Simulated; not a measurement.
Some values are withheld and marked by numbers in brackets.

```xyz
24
Lattice="16.806 0.000 0.000 0.000 17.198 0.000 0.000 0.000 2.446" Properties=species:S:1:pos:R:3 subject="Fe wire along [111], 24 atoms a period: bands along the axis" method="DFT PBE, plane waves, PAW; relaxation of a wire's period; PAW set soft_1 (and 1 further level or step)" program="unnamed code" settings_of_one_run="cutoff 420 eV, 1×1×33 k-mesh, Fermi-Dirac occupations, smearing width 0.05 eV, collinear spin, PAW set soft 1, starting moments on Fe, summing to 57.6 μB" cost="2 runs, 40 min in all on 4 threads of Arm Neoverse V2, shared host (the runs of this entry)" notes="The run is spin-polarised, with a total moment of 61.74 μB a cell (absolute 64.02). Values taken over the cell’s volume include its vacuum. No search over magnetic orders was made; another may lie lower." cell_length_pbe="2.446 Å" absolute_moment_pbe="64.0 μB" ballistic_conductance_by_band_crossings_a_lower_bound_pbe="[1]"
Fe    5.413    4.550    0.019
Fe    7.424    8.035    0.011
Fe    9.426    4.528    0.029
Fe   11.394    8.008   -0.038
Fe   13.327   11.442    0.067
Fe    3.463   10.311    0.928
Fe    5.422    6.879    0.818
Fe    7.418    3.464    0.927
Fe    7.392   10.349    0.816
Fe    9.413    6.849    0.815
Fe    9.388   13.734    0.704
Fe   11.384   10.319    0.813
Fe   13.343    6.887    0.702
Fe    3.478    5.756    1.563
Fe    5.412    9.190    1.669
Fe    7.419    5.714    1.668
Fe    7.380   12.670    1.601
Fe    9.381    9.163    1.620
Fe   11.417    5.678    1.599
Fe   11.393   12.648    1.611
Fe   13.406    9.165    1.610
Fe    3.399    8.033    0.020
Fe    5.389   11.520    0.031
Fe    9.386   11.484   -0.037
```

**Question.** What are the withheld values?

[1] ballistic conductance by band crossings, a lower bound, PBE (Fe wire along [111], 24 atoms a period): 17 G₀. Under PBE the cell's length is 2.45 Å, the absolute moment is 64.02 μB a cell, and the bands cross the Fermi level 34 times between Γ and Z, which gives a perfect wire at least 17 G₀ (opposite crossings within one step of the path cancel in such a count).

[Logs are printed without paths, hosts, clocks, repeated set-up lines and the standing remarks that a program may print on its own settings, such as how far it seeks lower states.]

[Hosts, paths, dates, database ids (printed as entryN), source tags and the programs' standing remarks are cut or masked in the printed files.]
